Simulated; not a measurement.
# In2Te2 monolayer in a perpendicular field, part 2 of 2

Wanted: the out-of-plane response of the In2Te2 monolayer. A positive field points along +c.

Plane-wave DFT, PBE-D3(BJ), built-in PAW.

So far. Step 2 (Relaxation): The lattice constant a goes from 4.415 to 4.313 Å.

## (3) Atoms held, field 0

A sawtooth potential applies the field, turning back in the middle of the vacuum. With the dipole correction the typed value is the field outside the slab. The induced dipole is small, so the SCF threshold is tight.

The cell differs from the one that the last finished run ended in (c 41.599 → 23.600 Å).

File input.yaml:

```yaml
crystal:
  lattice:
    - [4.3130481014, 0.0, 0.0]
    - [-2.1565240507, 3.7352092235, 0.0]
    - [0.0, 0.0, 23.6004378742]
  atoms:
    - { symbol: Te, position: [0.3333333333, 0.6666666667, 0.3813488567] }
    - { symbol: In, position: [0.0, 0.0, 0.4409133094] }
    - { symbol: In, position: [0.0, 0.0, 0.5590866906] }
    - { symbol: Te, position: [0.3333333333, 0.6666666667, 0.6186511433] }
kpoints:
  mp_grid: { grid: [12, 12, 1] }
  band_path:
    path: [[0, 0, 0], [0.5, 0, 0], [0.33333333, 0.33333333, 0], [0, 0, 0]]
    npoints: 16
hamiltonian:
  xc: pbe
  dispersion: d3bj
scf:
  occupations: { method: fermi_dirac, width: 0.02585 }
  convergence: { dr2_threshold: 1.0e-10 }
efield:
  axis: 3
  dipole_correction: true
  ramp_position: 0.97
  ramp_width: 0.06
  amplitude: 0
output:
  dos: { projected: true, e_range: [-6, 5] }
  write_potential: true
  write_density: true
  volumetric_format: npy
  elf: true
```

The run is started by

```
> dft run input.yaml --threads 2 --pin off --max-ram 3072MiB --backend cpu --events-out ev --progress --plain --runs-dir out
```

Numbers of over 12 decimals in the logs are rounded to 6 here.

Log:

```text
[...]
Crystal: 4 atoms, lattice volume = 380.206 Å³
Basis set: ecut = 420 eV, 7345 PW (Γ)
Bands: 35, of which v1, the nominal top of the filled ones, is band 29 counted from 1 (28 counted from 0)
Symmetry: 6 space group operations
k-points: 19 of 144 (time reversal used)
[...]
SCF iter   1: F=—  HF=-25157.913444 eV  |F-HF|=—  |Δ(HF+E_count)|=         —  Δρ=1.23e-3  dr2=8.08e-3  ethr=1.77e-3  p=0.000 e·Å  D=2.91e-14 V/Å  ΔV_dip=-0.00 eV  dr2_dipole=8.52e-9  V_vac-E_F(+/−)=4.59/4.59 eV  ⟨swp⟩=9.1  Hψ=3372  notcnv=0
efield: sawtooth ramp at fractional position 0.9700 (set: `efield.ramp_position`, or a place that a band, a saddle search or an elastic batch's reference lends), width 0.0600; the density the first Hamiltonian is built on has a dipole p = 0.000 e·Å; the dipole correction subtracts the counter field D = 2.91e-14 V/Å, which shifts the + side's vacuum level by -0.00 eV against the − side's; the planar-averaged density in the ramp window peaks in size at 1.1e-6 e/Å³
[...]
SCF iter   2: F=—  HF=-25157.913399 eV  |F-HF|=—  |Δ(HF+E_count)|=   4.58e-5  Δρ=5.32e-4  dr2=1.36e-3  ethr=1.39e-5  p=0.000 e·Å  D=2.55e-5 V/Å  ΔV_dip=-0.00 eV  dr2_dipole=8.76e-8  V_vac-E_F(+/−)=4.61/4.61 eV  ⟨swp⟩=3.2  Hψ=1606  notcnv=0  defer=21
[...]
SCF iter  10: F=-25157.914000 eV  HF=-25157.914000 eV  |F-HF|=3.64e-11  |Δ(HF+E_count)|=   1.99e-9  Δρ=1.11e-7  dr2=6.62e-11  ethr=1.00e-12  p=0.000 e·Å  D=1.02e-7 V/Å  ΔV_dip=-0.00 eV  dr2_dipole=7.61e-14  V_vac-E_F(+/−)=4.62/4.62 eV  ⟨swp⟩=9.2  Hψ=2188  notcnv=0
SCF 1 converged in 10 iterations: F = -25157.914000 eV  dr2 = 6.62e-11
[...]
NSCF: frozen V_eff on 49 k-points
efield: sawtooth ramp at fractional position 0.9700 (kept from the solve that this one continues, or follows in the run), width 0.0600; the density the first Hamiltonian is built on has a dipole p = 0.000 e·Å; the dipole correction subtracts the counter field D = 1.02e-7 V/Å, which shifts the + side's vacuum level by -0.00 eV against the − side's; the planar-averaged density in the ramp window peaks in size at 1.4e-6 e/Å³
[...]
SCF converged after 10 iterations
Free energy (F): -25157.914000 eV
[...]
Internal energy: -25157.914000 eV  (E = F + TS)
E sigma→0 (E₀):  -25157.914000 eV
Fermi energy:    -0.175220 eV
Dipole field:    D = -0.000000 V/Å  (p = -0.000000 e·Å, saw-weighted, corrected)
Work function:   Φ+ = 4.6234 eV   Φ− = 4.6234 eV
Levels:          The Fermi level and band energies are counted from a zero that moves with the ramp; work functions are not
[...]
--- Band table (eV; the first three rows and the last of 19) ---
  k-point 0: bands = [... 25 lower, -1.2719, -1.1608, -1.1608, -1.0619, 0.6066, 1.4728, 2.9253, 2.9253, ... 2 higher]
  k-point 1: bands = [... 25 lower, -1.6017, -1.3707, -1.2469, -1.0144, 0.9791, 1.8375, 2.6818, 3.0254, ... 2 higher]
  k-point 2: bands = [... 25 lower, -2.2667, -1.6137, -1.4621, -1.0328, 1.3928, 1.8094, 2.9281, 3.2353, ... 2 higher]
  k-point 18: bands = [... 25 lower, -3.5646, -2.6102, -2.3095, -2.1040, 1.3008, 1.4111, 2.9001, 3.4538, ... 2 higher]
```

Run time: 30 s. Hardware: 2 threads of Arm Neoverse V1, shared host; peak memory 0.74 GiB; 59 s of CPU time.

In the SCF lines HF is the Harris–Foulkes energy and dr2 the Hartree energy of the density residual, in eV; the loop may stop once dr2 is under the threshold and the program's other checks hold. Hψ counts applications of the Hamiltonian.

This step gave:

| Item | Value |
| --- | --- |
| gap on the k-mesh | 1.620 eV |
| dipole along the normal | -3.52e-7 e·Å |
| gap along the path | 1.616 eV |
| smallest direct gap along the path | 1.669 eV |
| ionisation energy, upper face | 5.458 eV |
| electron affinity, upper face | 3.842 eV |
| gap, the smaller of path and mesh | 1.616 eV |

Running mean over a fixed 2.5 Å (it still follows the layers) of the planar mean; the ramp of the sawtooth is left out. The electron's electrostatic potential energy less the Fermi level by z:

```csv
z (Å),electron's electrostatic potential energy less the Fermi level (eV)
3.0,4.62
3.5,4.62
4.0,4.62
4.5,4.62
5.0,4.62
5.5,4.61
6.0,4.57
6.5,4.42
7.0,3.80
7.5,2.75
8.0,1.90
8.5,0.265
9.0,-1.77
9.5,-3.25
10.0,-3.61
10.5,-3.37
11.0,-2.26
11.5,-1.30
12.0,-1.23
12.5,-2.00
13.0,-3.22
13.5,-3.60
14.0,-3.40
14.5,-2.14
15.0,-0.149
15.5,1.66
16.0,2.59
16.5,3.59
17.0,4.35
17.5,4.55
18.0,4.61
18.5,4.62
19.0,4.62
19.5,4.62
20.0,4.62
20.5,4.62
```

The density of states has structure finer than the step of the table below, so its rows give means over 0.2 eV, whole bins alone (the curve runs from -6 to 2.77 eV). Peaks (eV: height): -5.89: 7.72, -3.27: 10.5, -2.36: 8.34, -2.03: 11.1, -1.84: 5.83, -0.84: 10.0, 1.61: 8.61.

The density of states by energy, zero at the Fermi level of the run, which the smearing sets inside the gap; means over each step:

| energy (eV) | density of states (states/eV a cell) |
| --- | --- |
| -5.8 | 0.927 |
| -5.6 | 0.0712 |
| -5.4 | 2.75 |
| -5.2 | 1.41 |
| -5.0 | 0.982 |
| -4.8 | 0.772 |
| -4.6 | 0.686 |
| -4.4 | 0.617 |
| -4.2 | 0.625 |
| -4.0 | 0.712 |
| -3.8 | 0.850 |
| -3.6 | 0.610 |
| -3.4 | 1.79 |
| -3.2 | 4.83 |
| -3.0 | 1.53 |
| -2.8 | 2.55 |
| -2.6 | 3.58 |
| -2.4 | 5.69 |
| -2.2 | 4.32 |
| -2.0 | 6.88 |
| -1.8 | 4.50 |
| -1.6 | 3.27 |
| -1.4 | 2.85 |
| -1.2 | 2.38 |
| -1.0 | 1.93 |
| -0.8 | 1.92 |
| -0.6 | 0 |
| -0.4 | 0 |
| -0.2 | 0 |
| 0.0 | 0 |
| 0.2 | 0 |
| 0.4 | 0 |
| 0.6 | 0 |
| 0.8 | 0.161 |
| 1.0 | 1.10 |
| 1.2 | 1.51 |
| 1.4 | 3.62 |
| 1.6 | 7.14 |
| 1.8 | 3.66 |
| 2.0 | 2.10 |
| 2.2 | 0.624 |
| 2.4 | 0.0201 |
| 2.6 | 0.0727 |

Projected DOS per atom over height of the atomic layer and energy from the Fermi level. Layers: Te In In Te from below.

Values in states/eV, 22 rows by 4 columns, each cell a mean:
```
0.02 0.08 0.08 0.02
0.11 0.27 0.27 0.11
0.78 1.11 1.11 0.78
0.90 1.12 1.12 0.90
0.24 0.25 0.25 0.24
0.00 0.00 0.00 0.00
0.00 0.00 0.00 0.00
0.00 0.00 0.00 0.00
0.02 0.01 0.01 0.02
0.80 0.27 0.27 0.80
1.03 0.36 0.36 1.03
1.73 0.69 0.69 1.73
2.40 0.61 0.61 2.40
1.34 0.54 0.54 1.34
0.66 0.35 0.35 0.66
0.86 0.64 0.64 0.86
0.23 0.13 0.13 0.23
0.19 0.13 0.13 0.19
0.19 0.15 0.15 0.19
0.26 0.24 0.24 0.26
0.47 0.53 0.53 0.47
0.28 0.64 0.64 0.28
```
Columns: height of the atomic layer (Å) from 9 to 14.6 (not evenly spaced); rows upwards: energy from the Fermi level (eV) from -5.96 to 2.77.

Electronic bands along the path, in eV, zero at the Fermi level of the run, which the smearing sets inside the gap:

```
  point  band 26  band 27  band 28  band 29  band 30  band 31  band 32  band 33
      Γ    -1.10    -0.99    -0.99    -0.89     0.78     1.65     3.10     3.10
halfway    -2.42    -1.72    -1.55    -1.00     1.52     1.57     3.42     3.53
      M    -2.21    -2.20    -1.98    -1.88     0.82     1.36     2.90     2.94
halfway    -2.84    -2.61    -2.01    -1.91     1.34     1.73     2.98     3.61
      K    -3.39    -2.44    -2.13    -1.93     1.48     1.59     3.08     3.63
halfway    -2.35    -2.30    -2.04    -1.05     1.83     2.11     2.84     3.72
      Γ    -1.10    -0.99    -0.99    -0.89     0.78     1.65     3.10     3.10
```

ELF in the ca plane at fractional y = 0.667, with atoms of Te within 0.2 Å of it. It is the smooth field of the valence electrons, not physical close to the nuclei.

Values, 6 rows by 16 columns, each cell a mean:
```
0.00 0.00 0.00 0.00 0.00 0.02 0.11 0.24 0.23 0.28 0.36 0.24 0.26 0.18 0.06 0.01
0.00 0.00 0.00 0.00 0.01 0.07 0.25 0.37 0.29 0.27 0.32 0.25 0.35 0.33 0.16 0.02
0.00 0.00 0.00 0.00 0.07 0.44 0.70 0.54 0.55 0.20 0.11 0.37 0.57 0.60 0.66 0.22
0.00 0.00 0.00 0.01 0.15 0.65 0.63 0.12 0.47 0.21 0.04 0.43 0.27 0.28 0.77 0.41
0.00 0.00 0.00 0.01 0.14 0.62 0.66 0.22 0.51 0.20 0.05 0.43 0.35 0.36 0.77 0.38
0.00 0.00 0.00 0.00 0.04 0.33 0.64 0.59 0.51 0.21 0.16 0.33 0.58 0.62 0.55 0.15
```
Columns run along c (16.0 Å, from fractional 0.07 to 0.75 of the cell), rows up along a (4.3 Å). Atoms in or near the plane, at fractional coordinates: Te at (0.38, 0.33), Te at (0.62, 0.33).

Electrostatic potential energy in the ca plane at fractional y = 0.667, with atoms of Te within 0.2 Å of it. With pseudopotentials it is smooth inside the atoms' cores, unlike the true potential.

Ten even steps from '0' (-17 eV) to '9' (6 eV), each cell a mean:
```
99999999999999998888877666778776667788889999
99999999999999999888876656777765567888889999
99999999999999998888877666778766667788889999
99999999999999998877667777788877776677888999
99999999999999988752114678888887763114688999
99999999999999988602520478888888620440378999
99999999999999987409992278888887506995068899
99999999999999987309992278888887507996068899
99999999999999988503640478888888611660278899
99999999999999988751013678888887752002688999
99999999999999998876666777788877776667888999
```
Columns run along c (16.0 Å, from fractional 0.07 to 0.75 of the cell; values clipped at the 3rd and 97th percentile), rows up along a (4.3 Å). Atoms in or near the plane, at fractional coordinates: Te at (0.38, 0.33), Te at (0.62, 0.33).

Valence density in the ca plane at fractional y = 0.667, with atoms of Te within 0.2 Å of it. It is the smooth field of the valence electrons, not physical close to the nuclei.

Ten steps, logarithmic in the rise over the least value, from '0' (0 e/Å³) to '9' (14 e/Å³), each cell a mean:
```
00000000000000000000111111100011111110000000
00000000000000000000011111100111111000000000
00000000000000000000111111100011111100000000
00000000000000000011121111000001112211000000
00000000000000000123332210000001123332110000
00000000000000001235764210000001235664210000
00000000000000001258986310000001247997320000
00000000000000001358996310000001247997321000
00000000000000001236764210000001235775310000
00000000000000000123332210000001123333210000
00000000000000000011222111000001112221100000
```
Columns run along c (16.0 Å, from fractional 0.07 to 0.75 of the cell), rows up along a (4.3 Å). Atoms in or near the plane, at fractional coordinates: Te at (0.38, 0.33), Te at (0.62, 0.33).

The gap is 1.62 eV, with the valence edge 5.46 eV and the conduction edge 3.84 eV under the upper vacuum level. Spin-orbit coupling, left out in this run, matters for the bands of elements this heavy.

## (4) Single point, field 0.1 V/Å

input.yaml, as its differences from that of step 3:

```diff
@@ -26,5 +26,4 @@
   ramp_width: 0.06
-  amplitude: 0
+  amplitude: 0.1
 output:
-  dos: { projected: true, e_range: [-6, 5] }
   write_potential: true
@@ -32,2 +31 @@
   volumetric_format: npy
-  elf: true
```

Log:

```text
[...]
Crystal: 4 atoms, lattice volume = 380.206 Å³
Basis set: ecut = 420 eV, 7345 PW (Γ)
Bands: 35, of which v1, the nominal top of the filled ones, is band 29 counted from 1 (28 counted from 0)
Symmetry: 6 space group operations
k-points: 19 of 144 (time reversal used)
[...]
k-point 0: bands = [... 25 lower, -1.2748, -1.1591, -1.1591, -1.0628, 0.6057, 1.4724, 2.9245, 2.9245, ... 2 higher]
  k-point 1: bands = [... 25 lower, -1.5999, -1.3733, -1.2454, -1.0151, 0.9781, 1.8371, 2.6805, 3.0247, ... 2 higher]
  k-point 2: bands = [... 25 lower, -2.2661, -1.6160, -1.4610, -1.0334, 1.3918, 1.8088, 2.9264, 3.2346, ... 2 higher]
  k-point 18: bands = [... 25 lower, -3.5643, -2.6117, -2.3101, -2.1036, 1.3001, 1.4104, 2.8992, 3.4530, ... 2 higher]
[key lines of the parts left out:]
SCF converged after 12 iterations
Free energy (F): -25157.917520 eV
Fermi energy:    -0.175967 eV
Dipole field:    D = 0.033505 V/Å  (p = 0.070400 e·Å, saw-weighted, corrected)
```

The job ended after 31 s (2 threads; peak memory 0.66 GiB).

The dipole is 0.0704 e·Å, and the gap 1.616 eV.

## (5) Atoms held, field -0.1 V/Å

input.yaml, as its differences from that of step 4:

```diff
@@ -26,3 +26,3 @@
   ramp_width: 0.06
-  amplitude: 0.1
+  amplitude: -0.1
 output:
```

Log:

```text
[...]
Crystal: 4 atoms, lattice volume = 380.206 Å³
Basis set: ecut = 420 eV, 7345 PW (Γ)
Bands: 35, of which v1, the nominal top of the filled ones, is band 29 counted from 1 (28 counted from 0)
Symmetry: 6 space group operations
k-points: 19 of 144 (time reversal used)
[...]
k-point 0: bands = [... 25 lower, -1.2748, -1.1591, -1.1591, -1.0628, 0.6057, 1.4724, 2.9245, 2.9245, ... 2 higher]
  k-point 1: bands = [... 25 lower, -1.5999, -1.3733, -1.2454, -1.0151, 0.9781, 1.8371, 2.6805, 3.0247, ... 2 higher]
  k-point 2: bands = [... 25 lower, -2.2661, -1.6160, -1.4610, -1.0334, 1.3918, 1.8088, 2.9264, 3.2346, ... 2 higher]
  k-point 18: bands = [... 25 lower, -3.5643, -2.6117, -2.3101, -2.1036, 1.3001, 1.4104, 2.8992, 3.4530, ... 2 higher]
[key lines of the parts left out:]
SCF converged after 12 iterations
Free energy (F): -25157.917520 eV
Fermi energy:    -0.175968 eV
Dipole field:    D = -0.033505 V/Å  (p = -0.070400 e·Å, saw-weighted, corrected)
```

It took 31 s on 2 threads; peak memory 0.66 GiB.

The dipole is -0.0704 e·Å, and the gap 1.616 eV.

## (6) Response, atoms held

This step: plane-wave DFT, PBE-D3(BJ), built-in PAW; response to a field along the normal, atoms held.

The dipoles give the slope, and the difference of two potentials shows where the field is screened.

Numbers from this step:

- equivalent conductor thickness p/(ε₀AE): 7.907 Å
- distance between the outer atoms: 5.600 Å

Table of dipole of the cell by applied field:

| applied field (V/Å) | dipole of the cell (e·Å) |
| --- | --- |
| -0.1000 | -0.0704 |
| 0.0000 | -3.5e-7 |
| 0.1000 | 0.0704 |

Local field over the applied field, running mean. From the potentials at -0.1 and 0.1 V/Å; running mean over 2.5 Å. The local field over applied field by z:

z (Å), local field over applied field and a bar:
```
     4.13      0.999 ##############################
     4.57      0.997 ##############################
     5.02      0.992 ##############################
     5.31      0.985 ##############################
     5.75      0.965 #############################
     6.20      0.923 ############################
     6.64      0.843 #########################
     7.08      0.721 #####################
     7.38      0.624 ##################
     7.82      0.469 #############
     8.26      0.314 ########
     8.70      0.180 ####
     9.15      0.087 #
     9.59      0.050 
     9.88      0.046 
    10.33      0.051 
    10.77      0.062 #
    11.21      0.080 #
    11.65      0.098 ##
    11.95      0.098 ##
    12.39      0.080 #
    12.83      0.062 #
    13.28      0.051 
    13.72      0.046 
    14.01      0.050 
    14.46      0.087 #
    14.90      0.180 ####
    15.34      0.314 ########
    15.78      0.469 #############
    16.23      0.624 ##################
    16.52      0.721 #####################
    16.96      0.843 #########################
    17.41      0.923 ############################
    17.85      0.965 #############################
    18.29      0.985 ##############################
    18.59      0.992 ##############################
    19.03      0.997 ##############################
    19.47      0.999 ##############################
```

Electrons, planar mean, per unit field. Table of induced electron density by z:

z (Å), induced electron density (e/Å³ per V/Å) and a bar from the least value:
```
      4.5    0.00001 ###############
      5.0    0.00004 ###############
      5.5    0.00010 ###############
      6.0    0.00027 ################
      6.5    0.00068 ##################
      7.0    0.00156 ######################
      7.5    0.00285 #############################
      8.0    0.00310 ##############################
      8.5    0.00147 ######################
      9.0    0.00084 ###################
      9.5    0.00025 ################
     10.0   -0.00032 #############
     10.5   -0.00107 ##########
     11.0    0.00002 ###############
     11.5    0.00051 #################
     12.0   -0.00037 #############
     12.5   -0.00028 ##############
     13.0    0.00097 ####################
     13.5    0.00054 ##################
     14.0   -0.00022 ##############
     14.5   -0.00065 ############
     15.0   -0.00131 #########
     15.5   -0.00283 #
     16.0   -0.00306 
     16.5   -0.00180 ######
     17.0   -0.00081 ###########
     17.5   -0.00033 #############
     18.0   -0.00012 ##############
     18.5   -0.00005 ###############
     19.0   -0.00002 ###############
```

The smaller of the gaps on the path and on the k-mesh, counted as 0 under 0.03 eV. The gap stays at 1.62 eV for applied field from -0.1 to 0.1 V/Å.

By hand: between -0.1 and 0.1 V/Å the dipole changes by 0.1408 e·Å, a slope of 0.7040 e·Å²/V. A perfect conductor of thickness t has p = ε₀AEt, so t = 180.95 × 0.7040 / 16.110 = 7.91 Å (e/ε₀ = 180.95 V·Å, A in Å²).

The induced dipole is that of a conductor 7.91 Å thick.

## (7) Outcome

```json
{"gap without field": "1.62 eV", "ionisation energy, upper face": "5.46 eV", "electron affinity, upper face": "3.84 eV", "equivalent conductor thickness, atoms held": "7.91 Å"}
```

The induced dipole equals that of a perfect conductor 7.91 Å thick, while the outer atoms lie 5.60 Å apart; an out-of-plane ε follows only once a thickness t is chosen, by 1 − 1/ε = 7.91 Å / t. The gap stays within 0.01 eV of 1.62 eV over the fields run, up to 0.1 V/Å in size. Semilocal functionals give gaps that are too small, and excitons are not included. Spin-orbit coupling is left out, which matters for the bands of elements this heavy.

[Logs are printed without paths, hosts, clocks, repeated set-up lines and the standing remarks that a program may print on its own settings, such as how far it seeks lower states.]

[Hosts, paths, dates, database ids (printed as entryN), source tags and the programs' standing remarks are cut or masked in the printed files.]

[Maps of the electrostatic potential energy from the program leave out the sawtooth potential of an applied field or a dipole correction, so their vacuum need not be flat; planar profiles and work functions include it.]

[The density of states shown here was stored with 400 of the rows of the run's finer table, so its peaks can read low, often by over a quarter, or be missed, and its means over a window can be off by a tenth or more.]
